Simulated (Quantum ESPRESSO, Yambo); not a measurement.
# CdCl2 (1T monolayer): G0W0 with Yambo, start to end, part 2 of 3

Wanted: ground state, empty states, screening and self-energy for CdCl2 (1T monolayer).

Quantum ESPRESSO 7.5 and Yambo 5.3.0; PBE and many-body steps on it, plane waves. Known limits of the many-body steps: not at the basis limit; d shell near the gap, gap tends to lie low.

So far. Step 2 (Ground state): The gap is direct, at Γ. Step 3 (Bands along the symmetry lines): The gap is 3.878 eV, as in the run before at this level.

## Step 4: Empty states on the mesh, 6×6×1 mesh, 346 bands

Level of this step: DFT, PBE with spin-orbit coupling, plane waves, norm-conserving pseudopotentials (Quantum ESPRESSO).

The sums over transitions need many empty states on a uniform mesh; this step solves for them.

Contents of pw.in:

```
&control
  calculation = 'nscf'
  prefix = 'x'
  outdir = 'o'
  pseudo_dir = 'pseudo'
/
&system
  ibrav = 0
  nat = 3
  ntyp = 2
  ecutwfc = 94.0
  nbnd = 346
  force_symmorphic = .true.
  noncolin = .true.
  lspinorb = .true.
/
&electrons
  conv_thr = 1e-9
  electron_maxstep = 80
  diago_full_acc = .true.
  diago_thr_init = 5e-6
/
ATOMIC_SPECIES
  Cd 112.41 Cd.upf
  Cl 35.45 Cl.upf
CELL_PARAMETERS angstrom
  3.9045646920 -0.0000000000 0.0000000000
  -1.9522823460 3.3814522140 0.0000000000
  0.0000000000 0.0000000000 15.0000000000
ATOMIC_POSITIONS crystal
  Cd 0.0000000000 0.0000000000 0.5000000000
  Cl 0.3333333333 0.6666666667 0.5957725174
  Cl 0.6666666667 0.3333333333 0.4042274826
K_POINTS automatic
  6 6 1 0 0 0
```

Started as:

```sh
OMP_NUM_THREADS=1 mpirun -n 4 pw.x -nk 4 -in pw.in > pw.out
```

Output:

```text
[banner, memory and clock lines left out]
Program PWSCF v.7.5 starts

     Atomic positions and unit cell read from directory:
     o/x.save/

     Message from routine setup:
     using ibrav=0 with symmetry is DISCOURAGED, use correct ibrav instead

     G-vector sticks info

     bravais-lattice index     =            0
     lattice parameter (alat)  =       7.3786  a.u.
     unit-cell volume          =    1336.4839 (a.u.)^3
     number of atoms/cell      =            3
     number of atomic types    =            2
     number of electrons       =        34.00
     number of Kohn-Sham states=          346
     kinetic-energy cutoff     =      94.0000  Ry
     charge density cutoff     =     376.0000  Ry
     Exchange-correlation= PBE
                           (   1   4   3   4   0   0   0)
     Non magnetic calculation with spin-orbit

     celldm(1)=   7.378558  celldm(2)=   0.000000  celldm(3)=   0.000000
     celldm(4)=   0.000000  celldm(5)=   0.000000  celldm(6)=   0.000000

     crystal axes: (cart. coord. in units of alat)
               a(1) = (   1.000000  -0.000000   0.000000 )
               a(2) = (  -0.500000   0.866025   0.000000 )
               a(3) = (   0.000000   0.000000   3.841657 )

     reciprocal axes: (cart. coord. in units 2 pi/alat)
               b(1) = (  1.000000  0.577350 -0.000000 )
               b(2) = (  0.000000  1.154701 -0.000000 )
               b(3) = ( -0.000000 -0.000000  0.260304 )
     Pseudo is Norm-conserving + core correction, Zval = 20.0
     Generated using ONCVPSP code by D. R. Hamann
     Using radial grid of 1368 points, 10 beta functions with:
     Pseudo is Norm-conserving + core correction, Zval =  7.0
     Generated using ONCVPSP code by D. R. Hamann
     Using radial grid of 1028 points, 10 beta functions with:
     Cd               20.00   112.41000     Cd( 1.00)
     Cl                7.00    35.45000     Cl( 1.00)

     12 Sym. Ops., with inversion, found

   Cartesian axes

     site n.     atom                  positions (alat units)
         1        Cd     tau(   1) = (   0.0000000   0.0000000   1.9208287  )
         2        Cl     tau(   2) = (  -0.0000000   0.5773503   2.2887539  )
         3        Cl     tau(   3) = (   0.5000000   0.2886751   1.5529035  )

     number of k points=     7
                       cart. coord. in units 2pi/alat
        k(    1) = (   0.0000000   0.0000000   0.0000000), wk =   0.0277778
        k(    2) = (   0.0000000   0.1924501   0.0000000), wk =   0.1666667
        k(    3) = (   0.0000000   0.3849002   0.0000000), wk =   0.1666667
        k(    4) = (   0.0000000  -0.5773503   0.0000000), wk =   0.0833333
        k(    5) = (   0.1666667   0.2886751   0.0000000), wk =   0.1666667
        k(    6) = (   0.1666667   0.4811252   0.0000000), wk =   0.3333333
        k(    7) = (   0.3333333   0.5773503   0.0000000), wk =   0.0555556

     Dense  grid:   164551 G-vectors     FFT dimensions: (  45,  45, 180)

     The potential is recalculated from file :
     o/x.save/charge-density

     Starting wfcs are   36 randomized atomic wfcs +  310 random wfcs

     Band Structure Calculation

     End of band structure calculation

          k = 0.0000 0.0000 0.0000 ( 20595 PWs)   bands (ev):

  -103.5803-103.5803 -68.7002 -68.7002 -62.8898 -62.8898 -62.8840 -62.8840
   -16.9579 -16.9579 -16.4431 -16.4431 -10.1942 -10.1942 -10.0992 -10.0992
    -9.6101  -9.6101  -9.3727  -9.3727  -9.3466  -9.3466  -6.0138  -6.0138
    -4.1944  -4.1944  -4.0607  -4.0607  -4.0439  -4.0439  -3.6083  -3.6083
[...]
[... 32 further rows ...]
[...]
48.0457  48.0457

          k = 0.0000 0.1925 0.0000 ( 20610 PWs)   bands (ev):

  -103.5803-103.5803 -68.7003 -68.7003 -62.8898 -62.8898 -62.8842 -62.8842
[...]
[... 32 further rows ...]
[...]
49.4320  49.4320

          k = 0.0000 0.3849 0.0000 ( 20584 PWs)   bands (ev):

  -103.5803-103.5803 -68.7005 -68.7005 -62.8899 -62.8899 -62.8846 -62.8846
[...]
12.8060  12.8060  13.9226  13.9226  14.0978  14.0978  14.4607  14.4607
     [... 32 further rows ...]
    48.1988  48.1988  48.3963  48.3963  48.5355  48.5355  48.6046  48.6046
    48.6362  48.6362

          k = 0.0000-0.5774 0.0000 ( 20568 PWs)   bands (ev):

     [... further k-points ...]

     highest occupied, lowest unoccupied level (ev):    -3.5599    0.3184

     XML data file, pseudopotentials, collected wavefunctions
```

Wall time 10 min (4 MPI ranks of Arm Neoverse V1, shared host); peak memory 5 GiB.

Numbers from this step:

```yaml
gap: 3.878 eV
k_of_the_valence_top: 0, 0, 0
k_of_the_conduction_bottom: 0, 0, 0
least_direct_gap: 3.878 eV
k_points_computed: 7
lowest_point_of_the_top_converged_band_above_the_valence_top: 51.4384 eV
```

On this mesh the gap is 3.878 eV.

## Step 5: Conversion and set-up

This step: Yambo 5.3.0; conversion and set-up on PBE with spin-orbit coupling, plane waves, norm-conserving pseudopotentials.

The states are converted to the many-body program's format and the q mesh is built.

Started as:

```sh
(cd o/x.save; p2y > p2y.log; mv SAVE ../..); yambo > setup.log
```

Output:

```text
 Yambo, version 5.3.0

 [02] CORE Variables Setup
 =========================

  [02.01] Unit cells
  ==================

  Cell kind             :  HCP
  Atoms in the cell     :  Cd  Cl
  number of Cd atoms    :  1
  number of Cl atoms    :  2

  List of atomic masses
  Mass of Cd    :  112.4100
  Mass of Cl    :  35.45000

  List of atomic coordinates    : [cc]
  Cd1       :   0.00000   0.00000  14.17295  order 1
  Cl1       : -0.36893E-09   4.2600       16.888      order 2
  Cl2       :   3.68928   2.13001  11.45819  order 3

  Alat factors          :   7.37856   6.39002  28.34589 [a.u.]
  Direct lattice volume :   1336.48    [a.u.]
  Direct lattice vectors:  A[ 1 ]  A[ 2 ]  A[ 3 ]
   A[ 1 ]:  1.000000 -0.000000  0.000000  [iru]
   7.378558 -0.000000  0.000000  [cc]
   A[ 2 ]: -0.500000  1.000000  0.000000  [iru]
  -3.689279  6.390019  0.000000  [cc]
   A[ 3 ]:  0.000000  0.000000  1.000000  [iru]
    0.00000   0.00000  28.34589  [cc]

  Recip. lattice volume :  0.185599 [a.u.]
  Recip. lattice vectors:  B[ 1 ]  B[ 2 ]  B[ 3 ]
   B[ 1 ]:  1.000000  0.500000  0.000000  [iku]
   0.851547  0.491641 -0.000000  [cc]
   B[ 2 ]:  0.000000  1.000000  0.000000  [iku]
   0.000000  0.983281 -0.000000  [cc]
   B[ 3 ]:  0.000000  0.000000  1.000000  [iku]
  -0.000000 -0.000000  0.221661  [cc]

  [02.02] Symmetries
  ==================

  Inversion symmetry    : yes
  Spatial inversion     : yes
  Inversion index       :   7
  K-space Time-reversal : no
  Magnetic symmetries   : no
  Group table correct   : yes
  Symmetries units      :  [cc]

   [S  1]:   1.0000       0.0000       0.0000     -0.14851E-16   1.0000       0.0000       0.0000       0.0000       1.0000
   [S  2]:   1.0000       0.0000       0.0000     -0.14851E-16  -1.0000       0.0000       0.0000       0.0000      -1.0000
   [S  3]: -0.500000  0.866025  0.000000 -0.866025 -0.500000  0.000000  0.000000  0.000000  1.000000
[...]
[S 11]:  0.500000  0.866025  0.000000  0.866025 -0.500000  0.000000  0.000000  0.000000  1.000000
   [S 12]:  0.500000 -0.866025  0.000000 -0.866025 -0.500000  0.000000  0.000000  0.000000  1.000000

  [02.03] Reciprocal space
  ========================

  nG shells         :   7195
  nG charge         :  164551
  nG WFs            :  24229
  nC WFs            :  20610
  G-vecs. in first 80 shells:  [ Number ]
     1    3    5    7    9   15   27   39   41
    53   65   67   79   81   93   99  111  123
   125  137  149  161  167  179  181  193  205
[...]
809   811   823   835   841   853   877   889
  ...
  Shell energy in first 80 shells:  [ mHa ]
[...]
4268.35      4350.79      4375.36      4390.37      4422.85      4449.06      4571.89      4587.72      4635.22
    4743.86      4815.10      4906.27      4956.23      4964.96      4987.89      5235.20      5298.52      5373.86
[...]
K/Q-points units:
  rlu = crystal or reduced units; cc = cartesian coordinates; iku = interal k-units

  K [1]          [rlu]:  0.000000  0.000000  0.000000
         WF components:  20595
  K [2]          [rlu]:  0.000000  0.166667  0.000000
         WF components:  20610
  K [3]          [rlu]:  0.000000  0.333333  0.000000
         WF components:  20584
  K [4]          [rlu]:  0.000000 -0.500000  0.000000
         WF components:  20568
  K [5]          [rlu]:  0.166667  0.166667  0.000000
         WF components:  20559
  K [6]          [rlu]:  0.166667  0.333333  0.000000
         WF components:  20539
  K [7]          [rlu]:  0.333333  0.333333  0.000000
         WF components:  20568

  [02.05] Energies & Occupations
  ==============================

  [X] === General ===
  [X] Electronic Temperature                        :  0.000000  0.000000 [eV K]
  [X] Bosonic    Temperature                        :  0.000000  0.000000 [eV K]
  [X] Finite Temperature mode                       : no
  [X] El. density                                   :  0.17168E+24 [cm-3]
  [X] Fermi Level                                   : -3.559940 [eV]

  [X] === Gaps and Widths ===
  [X] Conduction Band Min                           :  3.878296 [eV]
  [X] Valence Band Max                              :  0.000000 [eV]
  [X] Filled Bands                                  :   34
  [X] Empty Bands                                   :    35   346
  [X] Direct Gap                                    :  3.878296 [eV]
  [X] Direct Gap localized at k                     :  1
  [X] Indirect Gap                                  :  3.878296 [eV]
  [X] Indirect Gap between kpts                     :  1  1
  [X] Last valence band width                       :  0.226857 [eV]
  [X] 1st conduction band width                     :  1.401559 [eV]

  E @ K [1]:  [eV]
  -100.0203 -100.0203  -65.1403  -65.1403  -59.3298  -59.3298  -59.3240  -59.3240
[...]
occ @ K [1]
[...]
E @ K [2]:  [eV]
[...]
occ @ K [2]
[...]
E @ K [3]:  [eV]
[...]
occ @ K [3]
[...]
E @ K [4]:  [eV]
[...]
occ @ K [4]
[...]
E @ K [5]:  [eV]
[...]
occ @ K [5]
[...]
E @ K [6]:  [eV]
[...]
occ @ K [6]
[...]
E @ K [7]:  [eV]
[...]
occ @ K [7]
[...]
0.000000  0.000000  0.000000  0.000000  0.000000  0.000000  0.000000  0.000000
   0.000000  0.000000  0.000000  0.000000  0.000000  0.000000  0.000000  0.000000

 [03] Transferred momenta grid and indexing
 ==========================================

 IBZ Q-points                                      :   7
 BZ  Q-points                                      :   36

 K/Q-points units:
 rlu = crystal or reduced units; cc = cartesian coordinates; iku = interal k-units

 Q [1]          [rlu]:  0.000000  0.000000  0.000000
 Q [2]          [rlu]: -0.28580E-17  0.16667       0.0000
 Q [3]          [rlu]: -0.57161E-17  0.33333       0.0000
 Q [4]          [rlu]:  0.85741E-17 -0.50000       0.0000
 Q [5]          [rlu]:  0.166667  0.166667  0.000000
 Q [6]          [rlu]:  0.166667  0.333333  0.000000
 Q [7]          [rlu]:  0.333333  0.333333  0.000000

  [03.01] X indexes
  =================

   [03.01.01] Sigma indexes
   ========================

 [06] Game Over & Game summary
```

Hardware: 1 MPI rank.

(Continued in part 3 of 3.)

[Paths, hosts, dates, memory and timing lines, banners, echoed tables and standing remarks are left out of the program output.]

[Logs are printed without paths, hosts, clocks, repeated set-up lines and the standing remarks that a program may print on its own settings, such as how far it seeks lower states.]

[Runs of the session that timed out or met a known fault of the program may be left out.]

[Hosts, paths, dates, database ids (printed as entryN), source tags and the programs' standing remarks are cut or masked in the printed files.]
